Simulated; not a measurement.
# 2H-WSeTe monolayer in a perpendicular field

Aim: how the 2H-WSeTe monolayer screens a field along its normal, and what the field does to its bands. A positive field points along +c.

Main program and level: unnamed code; plane-wave DFT, PBE-D3(BJ), built-in PAW.

## Step 1: The starting structure

The cell holds 3 atoms: 1 Te, 1 W and 1 Se. Cell: a = 3.435 Å, b = 3.435 Å, c = 38.758 Å, α = 90.0°, β = 90.0°, γ = 120.0°. Vacuum lies along c.

## Step 2: Relaxation

The starting cell is a guess, so the in-plane lattice and the atoms are relaxed first, with the slab cut off from its images along the normal.

input.yaml

```yaml
crystal:
  lattice:
    - [3.435, 0.0, 0.0]
    - [-1.7175, 2.974797262, 0.0]
    - [0.0, 0.0, 38.7575467564]
  atoms:
    - { symbol: Te, position: [0.3333333333, 0.6666666667, 0.4502348951] }
    - { symbol: W, position: [0.0, 0.0, 0.5033325073] }
    - { symbol: Se, position: [0.3333333333, 0.6666666667, 0.5497651049] }
  periodic: [true, true, false]
kpoints:
  mp_grid: { grid: [12, 12, 1] }
hamiltonian:
  xc: pbe
  dispersion: d3bj
scf:
  occupations: { method: fermi_dirac, width: 0.05 }
  convergence: { dr2_threshold: 1.0e-09 }
relax:
  f_tol: 0.004
  max_steps: 90
  cell: {}
output:
  write_potential: true
  write_density: true
  volumetric_format: npy
```

Launch:

```console
> dft run input.yaml --threads 2 --pin off --max-ram 3072MiB --backend cpu --events-out ev --progress --plain --runs-dir out
```

Numbers of over 12 decimals in the logs are rounded to 6 here.

Output:

```text
Warning: relax.cell: scf.convergence.dr2_threshold = 1e-9 eV is looser than the 1.56224286292e-10 eV advised for a relaxation that steers and ends on the stress (1e-10 eV for each atom of the cell: 3, times the square of relax.cell.stress_2d_tol = 0.05 N/m over 13.9 Å (the atoms' height at the walk's start and 5 Å past either face), 3.608e-2 GPa, over a crystal's default 0.05). What an SCF threshold leaves in a stress goes as its square root, and in the free energy as the threshold itself, and one threshold admits the most on a small cell: [figures from the program's tests cut] Set scf.convergence.dr2_threshold to 1.56224286292e-10 eV or tighter. [rest of the remark cut]
Engine: dft, aarch64-unknown-linux-gnu
Pseudopotentials: kind: paw
Pseudopotential: Te, paw, valence charge 16, recommended cutoff 420 eV (normal), Te.paw
Pseudopotential: W, paw, valence charge 14, recommended cutoff 420 eV (normal), W.paw
Pseudopotential: Se, paw, valence charge 16, recommended cutoff 420 eV (normal), Se.paw
Functional definition: PBE
  parameter kappa = 0.804
  parameter beta = 0.066725
  exchange = pbe_x(kappa = kappa, mu = beta*pi^2/3)
  correlation = pbe_c(beta = beta)
Crystal: 3 atoms, lattice volume = 396.041 Å³
Basis set: ecut = 420 eV, 7713 PW (Γ), exchange–correlation on 48×48×540 points (8 copies of the dense FFT grid, shifted against one another)
Bands: 28, of which v1, the nominal top of the filled ones, is band 23 counted from 1 (22 counted from 0)
Symmetry: 6 space group operations
Space group: P3m1 (ITA 156), of the structure as read, at distance tolerance 7.3e-5 Å
k-points: 19 of 144 (time reversal used)
Non-local potential: Te, projectors of the file, l = 0: 2, l = 1: 2, l = 2: 2, l = 3: 2
Non-local potential: W, projectors of the file, l = 0: 3, l = 1: 2, l = 2: 2, l = 3: 1
Non-local potential: Se, projectors of the file, l = 0: 2, l = 1: 2, l = 2: 3, l = 3: 1
PAW form: soft (Blöchl's): semilocal exchange-correlation on the pseudo side does not see the compensation charge
PAW one-centre angular grid: Te, 590 points (default); XC on 64 Gauss nodes
PAW one-centre angular grid: W, 590 points (default); XC on 64 Gauss nodes
PAW one-centre angular grid: Se, 590 points (default); XC on 64 Gauss nodes
Initial density: superposition of atomic densities (neutral atoms: chi_scale 0, normalization atom), corrected by the library's trained network
Initial wavefunctions: pseudopotential atomic-orbital guess
Functional: x = pbe(κ = 0.804, μ = 0.219515), c = pbe(β = 0.066725)
SCF iter   1: F=—  HF=-22835.305896 eV  |F-HF|=—  |Δ(HF+E_count)|=         —  Δρ=2.16e-3  dr2=3.02e-2  ethr=1.77e-3  ⟨swp⟩=14.3  Hψ=3688  notcnv=0
preconditioner: auto → Resta (q_TF=auto, 1.906 Å⁻¹)  ε∞=2.1  [insulator: Δε(μ)=1.043 eV  Ē_g=7.470 eV  σ=0.050 eV  W_gap=1.00  n_scr=22 (ndim 8)  ℏωp=7.9 eV  f_vac=0.795  D(μ)=0.00/eV (n_scr^D=0)  ε∞_Penn≈2.1  vacuum switching on, ρ_ref=4.0e-3 e/Å³]
SCF iter   2: F=—  HF=-22835.315444 eV  |F-HF|=—  |Δ(HF+E_count)|=   9.55e-3  Δρ=1.67e-3  dr2=9.80e-2  ethr=6.56e-5  ⟨swp⟩=3.9  Hψ=1330  notcnv=0  defer=3
SCF iter   3: F=—  HF=-22835.311199 eV  |F-HF|=—  |Δ(HF+E_count)|=   4.25e-3  Δρ=1.04e-3  dr2=2.92e-2  ethr=6.56e-5  ⟨swp⟩=3.3  Hψ=833  notcnv=0  defer=3
SCF iter   4: F=—  HF=-22835.311261 eV  |F-HF|=—  |Δ(HF+E_count)|=   6.25e-5  Δρ=7.95e-4  dr2=7.88e-3  ethr=6.34e-5  ⟨swp⟩=2.7  Hψ=727  notcnv=0  defer=3
SCF iter   5: F=—  HF=-22835.310746 eV  |F-HF|=—  |Δ(HF+E_count)|=   5.15e-4  Δρ=2.14e-4  dr2=2.64e-4  ethr=1.71e-5  ⟨swp⟩=2.3  Hψ=699  notcnv=0  defer=3
SCF iter   6: F=—  HF=-22835.310807 eV  |F-HF|=—  |Δ(HF+E_count)|=   6.07e-5  Δρ=6.06e-5  dr2=1.35e-5  ethr=5.74e-7  ⟨swp⟩=3.4  Hψ=996  notcnv=0  defer=3
SCF iter   7: F=—  HF=-22835.310825 eV  |F-HF|=—  |Δ(HF+E_count)|=   1.83e-5  Δρ=1.84e-5  dr2=1.39e-6  ethr=2.94e-8  ⟨swp⟩=2.9  Hψ=910  notcnv=0  defer=3
SCF iter   8: F=—  HF=-22835.310753 eV  |F-HF|=—  |Δ(HF+E_count)|=   7.26e-5  Δρ=4.08e-6  dr2=7.04e-8  ethr=3.03e-9  ⟨swp⟩=3.5  Hψ=1203  notcnv=0  defer=3
SCF iter   9: F=—  HF=-22835.310753 eV  |F-HF|=—  |Δ(HF+E_count)|=   1.80e-7  Δρ=1.24e-6  dr2=8.39e-9  ethr=1.53e-10  ⟨swp⟩=3.6  Hψ=1151  notcnv=0  defer=3
SCF iter  10: F=-22835.310753 eV  HF=-22835.310753 eV  |F-HF|=1.61e-9  |Δ(HF+E_count)|=   7.41e-9  Δρ=2.89e-7  dr2=3.41e-10  ethr=2.17e-12  ⟨swp⟩=12.1  Hψ=5049  notcnv=0
SCF 1 converged in 10 iterations: F = -22835.310753 eV  dr2 = 3.41e-10
  greatest PAW one-centre occupation: 1.000 electrons in one spin orbital (limit 2), on the Se atom at site 2 (counted from 0), in its partial waves of l = 2
relax step   1: F+E_penalty+E_count = -22835.31075271 eV  Δ(F+E_penalty+E_count) = +0.000e0 eV  max|allowed force component| = 2.352e0 eV/Å  Δτ_max = 0.0000 Å  P = -5.959 N/m  Ω = 396.041 Å³  fix = [c, alpha, beta]  reactions: c -0.000 N/m  (10 SCF iters, accepted)
Crystal: 3 atoms, lattice volume = 391.806 Å³
Basis set: ecut = 420 eV, 7665 PW (Γ), exchange–correlation on 48×48×540 points (8 copies of the dense FFT grid, shifted against one another)
Initial density: handed on by an earlier stage of this run
Initial wavefunctions: those handed on with the density
iter 1 solved again at ethr=7.04e-4 eV; its pass at ethr=3.10e-3 eV (dr2=3.24e-1 eV) is discarded
SCF iter   1: F=—  HF=-22835.828004 eV  |F-HF|=—  |Δ(HF+E_count)|=         —  Δρ=6.48e-3  dr2=3.27e-1  ethr=7.04e-4  ⟨swp⟩=2.0  Hψ=3967  notcnv=0
preconditioner: auto → Resta (q_TF=auto, 1.909 Å⁻¹)  ε∞=2.0  [insulator: Δε(μ)=1.278 eV  Ē_g=8.088 eV  σ=0.050 eV  W_gap=1.00  n_scr=22 (ndim 8)  ℏωp=8.0 eV  f_vac=0.806  D(μ)=0.00/eV (n_scr^D=0)  ε∞_Penn≈2.0  vacuum switching on, ρ_ref=4.7e-3 e/Å³]
SCF iter   2: F=—  HF=-22835.841544 eV  |F-HF|=—  |Δ(HF+E_count)|=   1.35e-2  Δρ=5.46e-3  dr2=5.20e-1  ethr=7.04e-4  ⟨swp⟩=4.3  Hψ=1037  notcnv=0
SCF iter   3: F=—  HF=-22835.781415 eV  |F-HF|=—  |Δ(HF+E_count)|=   6.01e-2  Δρ=2.23e-3  dr2=3.63e-2  ethr=7.04e-4  ⟨swp⟩=4.0  Hψ=1130  notcnv=0  defer=3
SCF iter   4: F=—  HF=-22835.780610 eV  |F-HF|=—  |Δ(HF+E_count)|=   8.05e-4  Δρ=1.29e-3  dr2=4.36e-2  ethr=7.90e-5  ⟨swp⟩=3.5  Hψ=974  notcnv=0  defer=4
SCF iter   5: F=—  HF=-22835.776947 eV  |F-HF|=—  |Δ(HF+E_count)|=   3.66e-3  Δρ=4.13e-4  dr2=4.29e-4  ethr=7.90e-5  ⟨swp⟩=3.1  Hψ=896  notcnv=0  defer=4
SCF iter   6: F=—  HF=-22835.776830 eV  |F-HF|=—  |Δ(HF+E_count)|=   1.18e-4  Δρ=1.24e-4  dr2=1.75e-4  ethr=9.32e-7  ⟨swp⟩=4.3  Hψ=1144  notcnv=0  defer=4
SCF iter   7: F=—  HF=-22835.776830 eV  |F-HF|=—  |Δ(HF+E_count)|=   1.28e-7  Δρ=2.77e-5  dr2=1.74e-5  ethr=3.80e-7  ⟨swp⟩=2.6  Hψ=867  notcnv=0  defer=4
[...]
SCF 2 converged in 11 iterations: F = -22835.776718 eV  dr2 = 4.79e-10
relax step   2: F+E_penalty+E_count = -22835.77671833 eV  Δ(F+E_penalty+E_count) = -4.660e-1 eV  max|allowed force component| = 3.713e-1 eV/Å  Δτ_max = 0.1975 Å  P = -0.219 N/m  Ω = 391.806 Å³  energy of the carried Pulay correction = +1.314e-4 eV  fix = [c, alpha, beta]  reactions: c -0.000 N/m  (11 SCF iters, accepted)
Crystal: 3 atoms, lattice volume = 387.034 Å³
Basis set: ecut = 420 eV, 7593 PW (Γ), exchange–correlation on 48×48×540 points (8 copies of the dense FFT grid, shifted against one another)
iter 1 solved again at ethr=4.97e-6 eV; its pass at ethr=3.10e-3 eV (dr2=2.29e-3 eV) is discarded
SCF iter   1: F=—  HF=-22835.785167 eV  |F-HF|=—  |Δ(HF+E_count)|=         —  Δρ=7.52e-4  dr2=2.21e-3  ethr=4.97e-6  ⟨swp⟩=3.5  Hψ=4176  notcnv=0
preconditioner: auto → Resta (q_TF=auto, 1.913 Å⁻¹)  ε∞=2.0  [insulator: Δε(μ)=1.477 eV  Ē_g=8.142 eV  σ=0.050 eV  W_gap=1.00  n_scr=22 (ndim 8)  ℏωp=8.0 eV  f_vac=0.802  D(μ)=0.00/eV (n_scr^D=0)  ε∞_Penn≈2.0  vacuum switching on, ρ_ref=4.8e-3 e/Å³]
SCF iter   2: F=—  HF=-22835.784669 eV  |F-HF|=—  |Δ(HF+E_count)|=   4.98e-4  Δρ=3.36e-4  dr2=5.74e-4  ethr=4.81e-6  ⟨swp⟩=3.7  Hψ=971  notcnv=0
SCF iter   3: F=—  HF=-22835.784800 eV  |F-HF|=—  |Δ(HF+E_count)|=   1.31e-4  Δρ=2.62e-4  dr2=2.22e-3  ethr=1.25e-6  ⟨swp⟩=3.6  Hψ=948  notcnv=0  recentre
SCF iter   4: F=—  HF=-22835.784624 eV  |F-HF|=—  |Δ(HF+E_count)|=   1.75e-4  Δρ=1.01e-4  dr2=7.63e-5  ethr=1.25e-6  ⟨swp⟩=2.5  Hψ=672  notcnv=0
SCF iter   5: F=—  HF=-22835.784622 eV  |F-HF|=—  |Δ(HF+E_count)|=   2.83e-6  Δρ=6.06e-5  dr2=5.68e-5  ethr=1.66e-7  ⟨swp⟩=3.4  Hψ=880  notcnv=0
SCF iter   6: F=—  HF=-22835.784616 eV  |F-HF|=—  |Δ(HF+E_count)|=   5.46e-6  Δρ=1.66e-5  dr2=9.42e-7  ethr=1.24e-7  ⟨swp⟩=2.5  Hψ=661  notcnv=0
SCF iter   7: F=—  HF=-22835.784542 eV  |F-HF|=—  |Δ(HF+E_count)|=   7.41e-5  Δρ=5.64e-6  dr2=2.36e-7  ethr=2.05e-9  ⟨swp⟩=3.6  Hψ=1114  notcnv=0
SCF iter   8: F=—  HF=-22835.784542 eV  |F-HF|=—  |Δ(HF+E_count)|=   5.58e-9  Δρ=1.95e-6  dr2=1.26e-8  ethr=5.13e-10  ⟨swp⟩=3.3  Hψ=954  notcnv=0
SCF iter   9: F=-22835.784542 eV  HF=-22835.784542 eV  |F-HF|=2.67e-9  |Δ(HF+E_count)|=   2.05e-8  Δρ=3.75e-7  dr2=5.77e-10  ethr=2.17e-12  ⟨swp⟩=12.4  Hψ=5024  notcnv=0
SCF 3 converged in 9 iterations: F = -22835.784542 eV  dr2 = 5.77e-10
relax step   3: F+E_penalty+E_count = -22835.78454198 eV  Δ(F+E_penalty+E_count) = -7.824e-3 eV  max|allowed force component| = 7.041e-2 eV/Å  Δτ_max = 0.0308 Å  P = -0.129 N/m  Ω = 387.034 Å³  energy of the carried Pulay correction = +2.812e-4 eV  fix = [c, alpha, beta]  reactions: c -0.000 N/m  (9 SCF iters, accepted)
[...]
relax step   4: F+E_penalty+E_count = -22835.78479702 eV  Δ(F+E_penalty+E_count) = -2.550e-4 eV  max|allowed force component| = 3.511e-3 eV/Å  Δτ_max = 0.0041 Å  P = +0.010 N/m  Ω = 387.016 Å³  energy of the carried Pulay correction = +2.817e-4 eV  fix = [c, alpha, beta]  reactions: c +0.000 N/m  (9 SCF iters, accepted)
Initial wavefunctions: pseudopotential atomic-orbital guess (no wavefunctions were taken with the density)
iter 1 solved again at ethr=1.26e-7 eV; its pass at ethr=3.10e-3 eV (dr2=5.82e-5 eV) is discarded
SCF iter   1: F=—  HF=-22835.784562 eV  |F-HF|=—  |Δ(HF+E_count)|=         —  Δρ=1.52e-5  dr2=1.26e-7  ethr=1.26e-7  ⟨swp⟩=6.7  Hψ=6309  notcnv=0
preconditioner: auto → Resta (q_TF=auto, 1.913 Å⁻¹)  ε∞=2.0  [insulator: Δε(μ)=1.481 eV  Ē_g=8.147 eV  σ=0.050 eV  W_gap=1.00  n_scr=22 (ndim 8)  ℏωp=8.0 eV  f_vac=0.803  D(μ)=0.00/eV (n_scr^D=0)  ε∞_Penn≈2.0  vacuum switching on, ρ_ref=4.8e-3 e/Å³]
SCF iter   2: F=—  HF=-22835.784475 eV  |F-HF|=—  |Δ(HF+E_count)|=   8.70e-5  Δρ=7.78e-6  dr2=4.25e-8  ethr=2.75e-10  ⟨swp⟩=4.6  Hψ=1469  notcnv=0
SCF iter   3: F=—  HF=-22835.784475 eV  |F-HF|=—  |Δ(HF+E_count)|=   4.74e-8  Δρ=3.23e-6  dr2=1.26e-7  ethr=9.23e-11  ⟨swp⟩=3.0  Hψ=1124  notcnv=0
SCF iter   4: F=—  HF=-22835.784475 eV  |F-HF|=—  |Δ(HF+E_count)|=   1.48e-8  Δρ=1.20e-6  dr2=6.96e-9  ethr=9.23e-11  ⟨swp⟩=3.2  Hψ=849  notcnv=0
SCF iter   5: F=—  HF=-22835.784475 eV  |F-HF|=—  |Δ(HF+E_count)|=  9.46e-10  Δρ=5.80e-7  dr2=6.30e-9  ethr=1.51e-11  ⟨swp⟩=3.0  Hψ=774  notcnv=0
SCF iter   6: F=-22835.784475 eV  HF=-22835.784475 eV  |F-HF|=1.38e-10  |Δ(HF+E_count)|=  2.51e-10  Δρ=2.64e-7  dr2=3.47e-10  ethr=2.17e-12  ⟨swp⟩=15.6  Hψ=4617  notcnv=0
SCF 5 converged in 6 iterations: F = -22835.784475 eV  dr2 = 3.47e-10
relax step   5: F+E_penalty+E_count = -22835.78447459 eV  Δ(F+E_penalty+E_count) = +3.224e-4 eV  max|allowed force component| = 3.515e-3 eV/Å  Δτ_max = 0.0000 Å  P = +0.012 N/m  Ω = 387.016 Å³  fix = [c, alpha, beta]  reactions: c +0.000 N/m  stress off target by 1.22e-2 N/m on what of the cell is left free  SCF on the basis re-selected at this cell (its energy is not comparable with the rows above)  (6 SCF iters)
basis re-selected at this cell: Δ(F+E_penalty+E_count) = +3.224e-4 eV, ΔP = +0.002 N/m vs the last step (what re-selecting the basis moved, of the pressure what is left beyond the Pulay correction that the steps carried, after the strain that the cell walked since its last selection, with what the two solves' SCF thresholds leave and, on support functions, any second-order correction that the steps lacked; it is no m [...]
SCF converged after 6 iterations
Free energy (F): -22835.784475 eV
Harris-Foulkes:  -22835.784475 eV  (|F-HF|=1.38e-10)
Internal energy: -22835.784475 eV  (E = F + TS)
E sigma→0 (E₀):  -22835.784475 eV
Entropy (-TS):   -0.000000 eV (-0.000 meV/atom)
Fermi energy:    -4.201545 eV
--- Per-component energies (eV) ---
  E_band       = -1530.121376
  E_kinetic    = 751.047355
  E_local      = -155758.653407  (includes V_loc(G=0)·N_el)
  E_nonlocal   = -903.962832
  E_hartree    = 77555.488798
  E_xc         = -495.961453
  E_vxc        = -441.880366  (∫ρ·V_xc dr)
  E_paw        = -15137.151396  (= ΣΔE_a)
  E_vpaw       = -287.648836  (= ΣTr[D̂ρ^β])
  E_aug_tail   = -0.000825  (compensation charges beyond the density's cutoff)
  E_ewald      = 71154.499945
  E_disp       = -1.090659  (pairwise vdW)
  E_smearing   = -0.000000  (= −TS)
  E_closure    = -0.000000  (closes the sum)
  Σ components = -22835.784475   (vs F -22835.784475, Δ=0.00e0)
--- Forces (eV/Å), atoms counted from 1 ---
  atom   1  Te    -0.00000000    -0.00000000    -0.00263893
  atom   2  W      0.00000000     0.00000000     0.00351287
  atom   3  Se     0.00000000    -0.00000000    -0.00087886
  max |Σ_I F_I| component: 4.92e-6 eV/Å
--- 2D stress c σ (N/m, compression-positive) ---
        0.012231      -0.000000       0.000000
       -0.000000       0.012231       0.000000
        0.000000       0.000000       0.000000
  P = ½ c Tr σ = 0.0122 N/m
--- Band table (eV; the first three rows and the last of 19) ---
  k-point 0: bands = [... 19 lower, -7.0396, -5.6779, -5.6779, -5.1888, -1.9763, -1.9763, -1.1616, -1.1616, ... 1 higher]
  k-point 1: bands = [... 19 lower, -6.9804, -5.8260, -5.8037, -5.1803, -2.2610, -1.9340, -1.7659, -1.2490, ... 1 higher]
  k-point 2: bands = [... 19 lower, -6.8959, -6.1676, -6.0070, -5.3294, -2.7806, -2.3344, -2.1069, -1.1820, ... 1 higher]
  k-point 18: bands = [... 19 lower, -8.3141, -8.1835, -6.9887, -4.9008, -3.4156, -2.5107, -1.6140, -0.1668, ... 1 higher]
  the weakly bound empty levels are not read free of the cell's end (no_gap_told)
--- Relaxed structure (4 steps of the walk, 4 accepted, 1 SCFs on fresh bases) ---
  F+E_penalty+E_count = -22835.78447459 eV   max|allowed force component| = 3.515e-3 eV/Å   (the final SCF, on the basis selected at the relaxed cell)
  cell:  # Å, volume = 387.0156 Å³
    - [3.395633, 0, 0]
    - [-1.697817, 2.940705, 0]
    - [0, 0, 38.7575467564]
  atoms:
    - { symbol: Te, position: [0.333333, 0.666667, 0.454717] }
    - { symbol: W, position: [-1.105235491252956e-19, -3.700743415524894e-17, 0.503256] }
    - { symbol: Se, position: [0.333333, 0.666667, 0.545359] }
```

It took 51 s on 2 threads of Arm Neoverse V2, shared host; peak memory 0.65 GiB.

The steps of the relaxation:

| step | energy less that of the first step (eV) | largest force component (eV/Å) | volume (Å³) |
| --- | --- | --- | --- |
| 1 | 0.0000 | 2.3524 | 396.04 |
| 2 | -0.4660 | 0.3713 | 391.81 |
| 3 | -0.4738 | 0.0704 | 387.03 |
| 4 | -0.4740 | 0.0035 | 387.02 |
| 5* | -0.4737 | 0.0035 | 387.02 |

Relaxation steps marked * repeat the geometry before them on a plane-wave basis chosen anew for their cell, so energy and pressure can jump there.

The run keeps the 6 symmetry operations that it works with, so distortions that break them were not tested.

| cell as run | before | after | change |
| --- | --- | --- | --- |
| a (Å) | 3.435 | 3.396 | -1.1 % |
| b (Å) | 3.435 | 3.396 | -1.1 % |

The atoms that moved most (Å, along periodic axes as changes of fractional coordinates times the final cell, across vacuum about the mean position):

| atom | dx | dy | dz | length |
| --- | --- | --- | --- | --- |
| Te1 | 0.000 | 0.000 | 0.174 | 0.174 |
| Se3 | 0.000 | 0.000 | -0.171 | 0.171 |

The relaxed structure:

```xyz
3
Lattice="3.3956 0.0000 0.0000 -1.6978 2.9407 0.0000 0.0000 0.0000 38.7575" Properties=species:S:1:pos:R:3
Te    0.0000    1.9605   17.6237
W     0.0000    0.0000   19.5050
Se    0.0000    1.9605   21.1368
```

The lattice constant a goes from 3.435 to 3.396 Å.

(Continued in part 2 of 2.)

[Logs are printed without paths, hosts, clocks, repeated set-up lines and the standing remarks that a program may print on its own settings, such as how far it seeks lower states.]

[Hosts, paths, dates, database ids (printed as entryN), source tags and the programs' standing remarks are cut or masked in the printed files.]

[Maps of the electrostatic potential energy from the program leave out the sawtooth potential of an applied field or a dipole correction, so their vacuum need not be flat; planar profiles and work functions include it.]
